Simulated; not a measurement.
# 1T-MnSeTe bilayer (like faces together) in a perpendicular field, part 2 of 3

Wanted: the out-of-plane response of the 1T-MnSeTe bilayer (like faces together). A positive field points along +c.

Plane-wave DFT, PBE-D3(BJ), built-in PAW (the session's first sound run).

So far. Step 2 (Relaxing the slab): The lattice constant a goes from 3.637 to 3.640 Å.

### Step 3. Atoms held, field 0

A sawtooth potential applies the field, turning back in the middle of the vacuum. With the dipole correction the typed value is the field outside the slab. The induced dipole is small, so the SCF threshold is tight.

The cell differs from the one that the last finished run ended in (c 48.841 → 26.786 Å).

Contents of input.yaml:

```yaml
crystal:
  lattice:
    - [3.6400685019, 0.0, 0.0]
    - [-1.8200342509, 3.1523917941, 0.0]
    - [0.0, 0.0, 26.7862397516]
  atoms:
    - { symbol: Te, position: [0.6666666667, 0.3333333333, 0.3359934087], spin: -0.1 }
    - { symbol: Mn, position: [0.0, 0.0, 0.400087096], spin: 3.0 }
    - { symbol: Se, position: [0.3333333333, 0.6666666667, 0.4493506174], spin: -0.08 }
    - { symbol: Te, position: [0.0, 0.0, 0.6640065913], spin: -0.11 }
    - { symbol: Mn, position: [0.3333333333, 0.6666666667, 0.5999223743], spin: 3.04 }
    - { symbol: Se, position: [0.6666666667, 0.3333333333, 0.5504150649], spin: -0.08 }
magnetization:
  spin_polarized: true
kpoints:
  mp_grid: { grid: [18, 18, 1] }
  band_path:
    path: [[0, 0, 0], [0.5, 0, 0], [0.33333333, 0.33333333, 0], [0, 0, 0]]
    npoints: 16
hamiltonian:
  xc: pbe
  dispersion: d3bj
scf:
  occupations: { method: fermi_dirac, width: 0.05 }
  convergence: { dr2_threshold: 1.0e-10 }
efield:
  axis: 3
  dipole_correction: true
  ramp_position: 0.97
  ramp_width: 0.06
  amplitude: 0
output:
  dos: { projected: true, e_range: [-6, 5] }
  bader: true
  write_potential: true
  write_density: true
  volumetric_format: npy
  elf: true
```

The run is started by

```
$ dft run input.yaml --threads 4 --pin off --max-ram 12288MiB --backend cpu --events-out ev --progress --plain --runs-dir out
```

Numbers of over 12 decimals in the logs are rounded to 6 here.

What it wrote:

```text
[...]
Crystal: 6 atoms, lattice volume = 307.370 Å³
Basis set: ecut = 420 eV, 5933 PW (Γ)
Bands: 61, of which v1, the nominal top of the filled ones, is band 47 counted from 1 (46 counted from 0)
Symmetry: 6 space group operations
k-points: 37 of 324 (time reversal used)
[...]
Starting moments: Σ|m| = 6.41 μB on 6 of 6 sites
[...]
SCF iter   1: F=—  HF=-32698.295697 eV  |F-HF|=—  |Δ(HF+E_count)|=         —  Δρ=1.38e-2 (↑1.38e-2 ↓1.34e-2)  dr2=1.54e0  dr2_m=3.64e-1  M=5.650 μB ∫|m|=6.943 μB  β_m=1.00  ethr=1.54e-3  p=-0.000 e·Å  D=-8.32e-9 V/Å  ΔV_dip=0.00 eV  dr2_dipole=2.93e-4  V_vac-E_F(+/−)=5.27/5.27 eV  ⟨swp⟩=1.9  Hψ=26193  notcnv=0
[...]
efield: sawtooth ramp at fractional position 0.9700 (set: `efield.ramp_position`, or a place that a band, a saddle search or an elastic batch's reference lends), width 0.0600; the density the first Hamiltonian is built on has a dipole p = -0.000 e·Å; the dipole correction subtracts the counter field D = -8.32e-9 V/Å, which shifts the + side's vacuum level by +0.00 eV against the − side's; the planar-averaged density in the ramp window peaks in size at 1.3e-5 e/Å³
[...]
SCF iter   2: F=—  HF=-32698.953119 eV  |F-HF|=—  |Δ(HF+E_count)|=   6.57e-1  Δρ=5.58e-3 (↑5.28e-3 ↓5.58e-3)  dr2=2.89e-1  dr2_m=2.35e-2  M=5.812 μB ∫|m|=7.183 μB  β_m=0.39  ethr=1.54e-3  p=-0.001 e·Å  D=-6.61e-4 V/Å  ΔV_dip=0.02 eV  dr2_dipole=9.62e-6  V_vac-E_F(+/−)=4.71/4.70 eV  ⟨swp⟩=3.3  Hψ=9709  notcnv=0  defer=174
density mixer auto → msr1: a metal under ldos (density of states about μ 0.98 of a free-electron gas's, 72 screened modes)
SCF iter   3: F=—  HF=-32699.688062 eV  |F-HF|=—  |Δ(HF+E_count)|=   7.35e-1  Δρ=3.10e-3 (↑3.10e-3 ↓2.87e-3)  dr2=3.31e-2  dr2_m=1.34e-2  M=5.914 μB ∫|m|=7.255 μB  β_m=0.61  ethr=3.07e-4  p=-0.001 e·Å  D=-3.07e-4 V/Å  ΔV_dip=0.01 eV  dr2_dipole=5.00e-7  V_vac-E_F(+/−)=4.44/4.43 eV  ⟨swp⟩=3.5  Hψ=7262  notcnv=0  defer=314
[...]
SCF iter  21: F=-32700.004332 eV  HF=-32700.004332 eV  |F-HF|=1.09e-11  |Δ(HF+E_count)|=  8.00e-11  Δρ=5.14e-8 (↑4.08e-8 ↓5.14e-8)  dr2=3.10e-11  dr2_m=1.95e-13  M=5.945 μB ∫|m|=7.136 μB  ethr=1.00e-12  p=-0.001 e·Å  D=-3.63e-4 V/Å  ΔV_dip=0.01 eV  dr2_dipole=1.90e-13  V_vac-E_F(+/−)=4.49/4.48 eV  ⟨swp⟩=11.1  Hψ=16634  notcnv=0
[...]
SCF 1 converged in 21 iterations: F = -32700.004332 eV  dr2 = 3.10e-11
[...]
NSCF: frozen V_eff on 49 k-points
efield: sawtooth ramp at fractional position 0.9700 (kept from the solve that this one continues, or follows in the run), width 0.0600; the density the first Hamiltonian is built on has a dipole p = -0.001 e·Å; the dipole correction subtracts the counter field D = -3.63e-4 V/Å, which shifts the + side's vacuum level by +0.01 eV against the − side's; the planar-averaged density in the ramp window peaks in size at 1.3e-5 e/Å³
SCF converged after 21 iterations
Magnetization: 5.9452 μB (49.9726 up, 44.0274 down)
Absolute magnetization: 7.1278 μB (∫|ρ↑−ρ↓|, with the PAW one-centre terms)
[...]
Per-site moments (μB) at R_I (Å): [(-0.103989, 1.119404), (3.002257, 1.023632), (-0.077253, 1.023632), (-0.106458, 1.119338), (3.043841, 1.025067), (-0.081924, 1.025067)]
Free energy (F): -32700.004332 eV
[...]
Internal energy: -32699.980771 eV  (E = F + TS)
E sigma→0 (E₀):  -32699.992551 eV
Entropy (-TS):   -0.023560 eV (-3.927 meV/atom)
Fermi energy:    2.315432 eV
Dipole field:    D = -0.000362 V/Å  (p = -0.000615 e·Å, saw-weighted, corrected)
Work function:   Φ+ = 4.4876 eV   Φ− = 4.4778 eV
Levels:          The Fermi level and band energies are counted from a zero that moves with the ramp; work functions are not
[...]
--- Band table (eV; the first three rows and the last of 74) ---
  k-point 0 ↑: bands = [... 43 lower, -0.1593, 0.4571, 2.2580, 2.5312, 2.5312, 2.8148, 2.8148, 4.2211, ... 10 higher]
  k-point 1 ↑: bands = [... 43 lower, -0.1376, 0.5202, 1.9543, 2.4809, 2.5845, 2.6852, 2.7760, 3.9477, ... 10 higher]
  k-point 2 ↑: bands = [... 43 lower, -0.1190, 0.6952, 1.4622, 2.0700, 2.3370, 2.6524, 2.6846, 3.3996, ... 10 higher]
  k-point 36 ↓: bands = [... 43 lower, 0.2069, 2.9850, 3.0251, 3.1637, 3.1958, 3.2441, 3.2627, 3.6327, ... 10 higher]
--- Bader charges: 6 sites ---
  site symbol  charge [e]  shift [e]    m [muB]
     0     Te     -0.3121     0.0009    -0.1598
     1     Mn      0.8534     0.0020     3.1751
     2     Se     -0.5400     0.0011    -0.0593
     3     Te     -0.3145     0.0009    -0.1608
     4     Mn      0.8592     0.0020     3.2174
     5     Se     -0.5460     0.0011    -0.0673
  estimated error of the sums over rays = 4.9e-4 e
```

Run time: 85 s. Hardware: 4 threads of Intel Xeon Platinum 8488C (Sapphire Rapids), shared host; peak memory 1.8 GiB.

The column dr2 measures how far the density is from self-consistency, as an energy; F and HF (Harris–Foulkes) agree once it is small.

This step gave:

| Quantity | Value |
| --- | --- |
| energy at zero smearing | -32699.9926 eV |
| total moment | 5.945 μB |
| site moments | -0.1040, 3.002, -0.07725, -0.1065, 3.044, -0.08192 μB |
| work function, upper face | 4.488 eV |
| dipole along the normal | -6.15e-4 e·Å |

Running mean over a fixed 2.5 Å (it still follows the layers) of the planar mean; the ramp of the sawtooth is left out. Electron's electrostatic potential energy less the Fermi level against z:

```tsv
z (Å)	electron's electrostatic potential energy less the Fermi level (eV)
3.5	4.48
4.0	4.48
4.5	4.48
5.0	4.47
5.5	4.46
6.0	4.40
6.5	4.19
7.0	3.35
7.5	1.97
8.0	1.03
8.5	-0.507
9.0	-2.10
9.5	-3.75
10.0	-4.85
10.5	-5.92
11.0	-6.02
11.5	-5.54
12.0	-3.65
12.5	-1.41
13.0	-0.305
13.5	-0.155
14.0	-0.591
14.5	-2.31
15.0	-4.62
15.5	-5.83
16.0	-6.06
16.5	-5.52
17.0	-4.37
17.5	-3.10
18.0	-1.39
18.5	0.222
19.0	1.46
19.5	2.51
20.0	3.84
20.5	4.33
21.0	4.45
21.5	4.48
22.0	4.48
22.5	4.49
23.0	4.49
23.5	4.49
```

The density of states has structure finer than the step of the table below, so its rows give means over 0.2 eV, whole bins alone (the curve runs from -6 to 1.99 eV). Peaks (eV: height): total -4.65: 12.3, -3.74: 13.0, -3.57: 16.4, -2.53: 17.4, -2.44: 21.3, 0.86: 20.9, 1.00: 21.9; up -3.99: 9.63, -3.74: 12.0, -3.66: 11.0, -3.57: 13.8, -2.53: 13.2, -2.44: 11.0, -2.36: 8.61; down -4.57: 5.75, -2.44: 10.3, -1.42: 5.03, 0.40: 8.57, 0.86: 16.8, 1.00: 15.1, 1.64: 5.17.

The density of states by energy, zero at the Fermi level; means over each step; values in states/eV a cell:

```tsv
energy (eV)	total	up	down
-5.8	0.855	0.855	0
-5.6	1.81	1.39	0.421
-5.4	2.84	1.74	1.10
-5.2	3.84	2.35	1.49
-5.0	3.76	1.77	2.00
-4.8	5.08	2.87	2.22
-4.6	8.13	4.68	3.45
-4.4	4.44	1.75	2.69
-4.2	3.99	1.44	2.55
-4.0	5.88	4.62	1.26
-3.8	6.78	5.82	0.956
-3.6	9.60	7.72	1.89
-3.4	3.36	1.38	1.98
-3.2	4.19	2.06	2.13
-3.0	7.58	4.78	2.80
-2.8	9.97	5.75	4.22
-2.6	11.5	6.53	4.98
-2.4	10.3	6.78	3.50
-2.2	5.67	2.68	2.99
-2.0	6.74	3.80	2.94
-1.8	5.24	2.44	2.80
-1.6	6.32	3.53	2.79
-1.4	6.54	3.40	3.14
-1.2	4.02	2.31	1.71
-1.0	3.24	1.74	1.50
-0.8	2.21	1.30	0.905
-0.6	1.53	0.956	0.576
-0.4	1.43	1.01	0.415
-0.2	1.69	1.36	0.329
0.0	2.42	1.54	0.878
0.2	5.36	2.84	2.52
0.4	7.34	2.28	5.05
0.6	3.75	1.88	1.87
0.8	9.98	3.47	6.51
1.0	13.3	3.29	10.0
1.2	4.06	2.09	1.96
1.4	3.76	1.68	2.08
1.6	4.31	0.867	3.44
1.8	2.57	0.546	2.02
```

Projected DOS per atom over height of the atomic layer and energy from the Fermi level. Layers: Te Mn Se Se Mn Te from below.

Values in states/eV, 22 rows by 6 columns, each cell a mean:
```
0.37 0.80 0.31 0.31 0.83 0.40
0.53 0.96 0.41 0.41 1.00 0.53
0.95 3.11 0.58 0.63 3.38 1.00
0.72 2.47 0.58 0.52 2.25 0.65
0.50 2.05 0.54 0.54 1.97 0.49
0.31 0.68 0.36 0.35 0.67 0.31
0.25 0.25 0.23 0.26 0.27 0.26
0.38 0.28 0.30 0.30 0.29 0.37
0.75 0.45 0.58 0.54 0.43 0.70
1.27 0.80 0.94 0.98 0.77 1.31
1.03 0.99 0.86 0.83 0.96 1.07
0.97 1.44 0.63 0.74 1.44 1.11
1.23 3.21 1.10 1.24 3.22 1.09
0.88 2.54 1.03 0.99 2.48 0.81
0.53 0.70 0.65 0.53 0.82 0.61
0.79 2.39 1.13 1.14 2.17 0.76
0.68 0.95 0.71 0.76 1.14 0.69
1.03 0.52 0.91 0.87 0.54 0.93
1.02 0.64 1.46 1.41 0.62 1.23
0.50 0.47 0.99 0.98 0.45 0.41
0.40 0.33 0.58 0.57 0.32 0.36
0.11 0.11 0.15 0.15 0.11 0.11
```
Columns: height of the atomic layer (Å) from 9 to 17.8 (not evenly spaced); rows upwards: energy from the Fermi level (eV) from -5.96 to 1.96.

Projected DOS per atom, spin up over height of the atomic layer and energy from the Fermi level. Layers: Te Mn Se Se Mn Te from below.

Values in states/eV, 22 rows by 6 columns, each cell a mean:
```
0.15 0.04 0.04 0.04 0.04 0.16
0.37 0.14 0.18 0.18 0.14 0.37
0.59 0.38 0.44 0.46 0.39 0.63
0.50 0.45 0.48 0.43 0.40 0.47
0.41 0.34 0.43 0.43 0.33 0.40
0.28 0.24 0.31 0.31 0.24 0.28
0.19 0.14 0.20 0.23 0.17 0.20
0.22 0.12 0.22 0.22 0.13 0.21
0.39 0.24 0.37 0.35 0.23 0.37
0.56 0.52 0.56 0.58 0.51 0.59
0.40 0.65 0.41 0.40 0.64 0.40
0.35 1.14 0.31 0.34 1.13 0.38
0.57 2.43 0.21 0.24 2.46 0.57
0.43 2.06 0.19 0.21 2.02 0.36
0.19 0.52 0.13 0.14 0.63 0.22
0.44 2.26 0.85 0.79 2.03 0.43
0.34 0.84 0.46 0.47 1.02 0.36
0.35 0.35 0.27 0.29 0.37 0.32
0.66 0.48 0.69 0.64 0.46 0.73
0.20 0.32 0.54 0.55 0.31 0.17
0.23 0.25 0.38 0.37 0.24 0.20
0.11 0.11 0.15 0.14 0.11 0.11
```
Columns: height of the atomic layer (Å) from 9 to 17.8 (not evenly spaced); rows upwards: energy from the Fermi level (eV) from -5.96 to 1.96.

Projected DOS per atom, spin down over height of the atomic layer and energy from the Fermi level. Layers: Te Mn Se Se Mn Te from below.

Ten even steps from '_' (0.00 states/eV) to '@' (2.99 states/eV), each cell a mean:
```
__::____::__
__::____::__
..@@____@@..
__**____**__
__++____++__
__..____..__
____________
____________
..________..
::__....__::
::........::
::__......::
::::::--::..
....::::....
..__....__..
..____..__..
..________..
::__::..__::
..__::::__..
..__....____
____________
____________
```
Columns: height of the atomic layer (Å) from 9 to 17.8 (not evenly spaced); rows upwards: energy from the Fermi level (eV) from -5.96 to 1.96.

Deep bands are left out, so band numbers here count from the lowest band kept and differ from the log's. The electronic bands at the labelled points (eV, zero at the Fermi level; # counts the bands kept):

```tsv
point	up #17	up #18	up #19	up #20	down #9	down #10	down #12	down #13
Γ	0.50	0.50	1.91	1.91	0.12	0.12	0.15	0.48
halfway	-0.63	-0.32	-0.06	0.85	-1.44	-1.12	-0.88	0.18
M	-1.69	-1.42	0.69	0.90	-2.16	-2.00	-1.35	-0.01
halfway	-1.71	-1.48	0.11	0.31	-2.44	-2.37	-1.95	0.44
K	-1.74	-1.74	-0.23	-0.10	-2.46	-2.30	-2.11	0.67
halfway	-0.95	-0.41	0.27	0.41	-1.72	-1.67	-1.25	0.41
Γ	0.50	0.50	1.91	1.91	0.12	0.12	0.15	0.48
```

Spin density in the ca plane at fractional y = 0.000, with atoms of Mn and Te within 0.2 Å of it.

Ten even steps from '0' (0.0 e/Å³) to '9' (4.9 e/Å³), each cell a mean:
```
00000000000000000000000265100000000000000000
00000000000000000000000011000000000000000000
00000000000000000000000000000000000000000000
00000000000000000000000000000000000000000000
00000000000000000000000000000000000000000000
00000000000000000000000000000000000000000000
00000000000000000000000000000000000000000000
00000000000000000000000000000000000000000000
00000000000000000000000132000000000000000000
00000000000000000000000397200000000000000000
```
Columns run along c (16.0 Å, from fractional 0.07 to 0.67 of the cell), rows up along a (3.6 Å). Atoms in or near the plane, at fractional coordinates: Mn at (0.40, 0.00), Te at (0.66, 0.00).

Electrostatic potential energy in the ca plane at fractional y = 0.000, with atoms of Mn and Te within 0.2 Å of it. With pseudopotentials it is smooth inside the atoms' cores, unlike the true potential.

Values in eV, 6 rows by 16 columns, each cell a mean:
```
  7   7   7   7   7   7   6   3 -19 -19   4   7   6   6   3  -6
  7   7   7   7   7   6   4   1  -3  -3   3   6   4   3   2  -6
  7   7   7   7   7   6   1  -6   3   2  -1   5   2  -1  -1   3
  7   7   7   7   7   6   1  -4   2   2   0   5   2   0   0   2
  7   7   7   7   7   6   4   2  -8  -9   4   6   5   4   3  -9
  7   7   7   7   7   7   6   3 -20 -21   3   7   6   6   3  -4
```
Columns run along c (16.0 Å, from fractional 0.07 to 0.67 of the cell; values clipped at the 3rd and 97th percentile), rows up along a (3.6 Å). Atoms in or near the plane, at fractional coordinates: Mn at (0.40, 0.00), Te at (0.66, 0.00).

ELF in the ca plane at fractional y = 0.000, with atoms of Mn and Te within 0.2 Å of it. It is the smooth field of the valence electrons, not physical close to the nuclei.

Values, 6 rows by 16 columns, each cell a mean:
```
0.00 0.00 0.00 0.01 0.04 0.18 0.22 0.61 0.25 0.11 0.02 0.08 0.11 0.45 0.17 0.54
0.00 0.00 0.00 0.04 0.28 0.52 0.48 0.19 0.42 0.39 0.13 0.48 0.29 0.40 0.53 0.63
0.00 0.00 0.01 0.11 0.55 0.60 0.53 0.27 0.63 0.58 0.26 0.73 0.41 0.18 0.35 0.22
0.00 0.00 0.00 0.09 0.49 0.60 0.54 0.24 0.60 0.55 0.23 0.69 0.39 0.23 0.45 0.37
0.00 0.00 0.00 0.02 0.17 0.41 0.39 0.27 0.32 0.28 0.09 0.33 0.23 0.44 0.44 0.64
0.00 0.00 0.00 0.00 0.03 0.12 0.20 0.73 0.28 0.08 0.02 0.04 0.09 0.44 0.09 0.49
```
Columns run along c (16.0 Å, from fractional 0.13 to 0.72 of the cell), rows up along a (3.6 Å). Atoms in or near the plane, at fractional coordinates: Mn at (0.40, 0.00), Te at (0.66, 0.00).

The work function of the upper face is 4.49 eV.

### Step 4. Single point, field 0.1 V/Å

input.yaml: that of step 3 with these lines changed.

```diff
@@ -28,8 +28,6 @@
   dipole_correction: true
-  ramp_position: 0.97
-  ramp_width: 0.06
-  amplitude: 0
+  ramp_position: 0.9657
+  ramp_width: 0.0687
+  amplitude: 0.1
 output:
-  dos: { projected: true, e_range: [-6, 5] }
-  bader: true
   write_potential: true
@@ -37,2 +35 @@
   volumetric_format: npy
-  elf: true
```

What it wrote:

```text
[...]
Crystal: 6 atoms, lattice volume = 307.370 Å³
Basis set: ecut = 420 eV, 5933 PW (Γ)
Bands: 61, of which v1, the nominal top of the filled ones, is band 47 counted from 1 (46 counted from 0)
Symmetry: 6 space group operations
k-points: 37 of 324 (time reversal used)
[...]
Starting moments: Σ|m| = 6.41 μB on 6 of 6 sites
[...]
k-point 1 ↑: bands = [... 43 lower, -0.1354, 0.5197, 1.9537, 2.4804, 2.5838, 2.6847, 2.7754, 3.9468, ... 10 higher]
  k-point 2 ↑: bands = [... 43 lower, -0.1191, 0.6947, 1.4616, 2.0694, 2.3364, 2.6518, 2.6842, 3.3987, ... 10 higher]
  k-point 36 ↓: bands = [... 43 lower, 0.2057, 2.9826, 3.0261, 3.1601, 3.1983, 3.2396, 3.2660, 3.6335, ... 10 higher]
[key lines of the parts left out:]
SCF converged after 21 iterations
Magnetization: 5.9451 μB (49.9725 up, 44.0275 down)
Free energy (F): -32700.007922 eV
Fermi energy:    2.314924 eV
Dipole field:    D = 0.042631 V/Å  (p = 0.072415 e·Å, saw-weighted, corrected)
```

It took 77 s on 4 threads; peak memory 1.8 GiB.

The dipole is 0.0724 e·Å.

### Step 5. Single point, field -0.1 V/Å

input.yaml: that of step 4 with these lines changed.

```diff
@@ -30,3 +30,3 @@
   ramp_width: 0.0687
-  amplitude: 0.1
+  amplitude: -0.1
 output:
```

What it wrote:

```text
[...]
Crystal: 6 atoms, lattice volume = 307.370 Å³
Basis set: ecut = 420 eV, 5933 PW (Γ)
Bands: 61, of which v1, the nominal top of the filled ones, is band 47 counted from 1 (46 counted from 0)
Symmetry: 6 space group operations
k-points: 37 of 324 (time reversal used)
[...]
Starting moments: Σ|m| = 6.41 μB on 6 of 6 sites
[...]
k-point 1 ↑: bands = [... 43 lower, -0.1304, 0.5198, 1.9538, 2.4805, 2.5841, 2.6847, 2.7756, 3.9469, ... 10 higher]
  k-point 2 ↑: bands = [... 43 lower, -0.1123, 0.6946, 1.4619, 2.0697, 2.3365, 2.6520, 2.6840, 3.3988, ... 10 higher]
  k-point 36 ↓: bands = [... 43 lower, 0.2070, 2.9864, 3.0231, 3.1663, 3.1924, 3.2477, 3.2585, 3.6309, ... 10 higher]
[key lines of the parts left out:]
SCF converged after 21 iterations
Magnetization: 5.9454 μB (49.9727 up, 44.0273 down)
Free energy (F): -32700.008045 eV
Fermi energy:    2.314930 eV
Dipole field:    D = -0.043357 V/Å  (p = -0.073647 e·Å, saw-weighted, corrected)
```

Elapsed: 77 s, on 4 threads; peak memory 1.8 GiB; 5 min of CPU time.

The dipole is -0.0736 e·Å.

### Step 6. Single point, field 0.5 V/Å

input.yaml: that of step 5 with these lines changed.

```diff
@@ -28,5 +28,5 @@
   dipole_correction: true
-  ramp_position: 0.9657
-  ramp_width: 0.0687
-  amplitude: -0.1
+  ramp_position: 0.9047
+  ramp_width: 0.1907
+  amplitude: 0.5
 output:
```

What it wrote:

```text
[...]
Crystal: 6 atoms, lattice volume = 307.370 Å³
Basis set: ecut = 420 eV, 5933 PW (Γ)
Bands: 61, of which v1, the nominal top of the filled ones, is band 47 counted from 1 (46 counted from 0)
Symmetry: 6 space group operations
k-points: 37 of 324 (time reversal used)
[...]
Starting moments: Σ|m| = 6.41 μB on 6 of 6 sites
[...]
k-point 1 ↑: bands = [... 43 lower, -0.1123, 0.5081, 1.9411, 2.4674, 2.5705, 2.6729, 2.7635, 3.9274, ... 10 higher]
  k-point 2 ↑: bands = [... 43 lower, -0.1024, 0.6825, 1.4495, 2.0569, 2.3234, 2.6400, 2.6721, 3.3783, ... 10 higher]
  k-point 36 ↓: bands = [... 43 lower, 0.1913, 2.9631, 3.0203, 3.1357, 3.1983, 3.2116, 3.2693, 3.6269, ... 10 higher]
[key lines of the parts left out:]
SCF converged after 21 iterations
Magnetization: 5.9449 μB (49.9724 up, 44.0276 down)
Free energy (F): -32700.095353 eV
Fermi energy:    2.302509 eV
Dipole field:    D = 0.214816 V/Å  (p = 0.364893 e·Å, saw-weighted, corrected)
```

It took 75 s on 4 threads; peak memory 1.8 GiB; 4.9 min of CPU time.

The dipole is 0.365 e·Å.

### Step 7. Single point, field -0.3 V/Å

input.yaml: that of step 6 with these lines changed.

```diff
@@ -28,6 +28,8 @@
   dipole_correction: true
-  ramp_position: 0.9047
-  ramp_width: 0.1907
-  amplitude: 0.5
+  ramp_position: 0.963
+  ramp_width: 0.0741
+  amplitude: -0.3
 output:
+  dos: { projected: true, e_range: [-6, 5] }
+  bader: true
   write_potential: true
@@ -35 +37,2 @@
   volumetric_format: npy
+  elf: true
```

What it wrote:

```text
[...]
Crystal: 6 atoms, lattice volume = 307.370 Å³
Basis set: ecut = 420 eV, 5933 PW (Γ)
Bands: 61, of which v1, the nominal top of the filled ones, is band 47 counted from 1 (46 counted from 0)
Symmetry: 6 space group operations
k-points: 37 of 324 (time reversal used)
[...]
Starting moments: Σ|m| = 6.41 μB on 6 of 6 sites
[...]
--- Bader charges: 6 sites ---
  site symbol  charge [e]  shift [e]    m [muB]
     0     Te     -0.2924     0.0009    -0.1665
     1     Mn      0.8523     0.0020     3.1725
     2     Se     -0.5399     0.0011    -0.0607
     3     Te     -0.3341     0.0009    -0.1541
     4     Mn      0.8603     0.0020     3.2210
     5     Se     -0.5461     0.0011    -0.0661
  estimated error of the sums over rays = 5.1e-4 e
[key lines of the parts left out:]
SCF converged after 22 iterations
Magnetization: 5.9460 μB (49.9730 up, 44.0270 down)
Free energy (F): -32700.037386 eV
Fermi energy:    2.310864 eV
Dipole field:    D = -0.129388 V/Å  (p = -0.219782 e·Å, saw-weighted, corrected)
```

The job ended after 89 s (4 threads; peak memory 1.8 GiB).

The dipole is -0.220 e·Å.

(Continued in part 3 of 3.)

[Logs are printed without paths, hosts, clocks, repeated set-up lines and the standing remarks that a program may print on its own settings, such as how far it seeks lower states.]

[Hosts, paths, dates, database ids (printed as entryN), source tags and the programs' standing remarks are cut or masked in the printed files.]

[Maps of the electrostatic potential energy from the program leave out the sawtooth potential of an applied field or a dipole correction, so their vacuum need not be flat; planar profiles and work functions include it.]

[The density of states shown here was stored with 400 of the rows of the run's finer table, so its peaks can read low, often by over a quarter, or be missed, and its means over a window can be off by a tenth or more.]
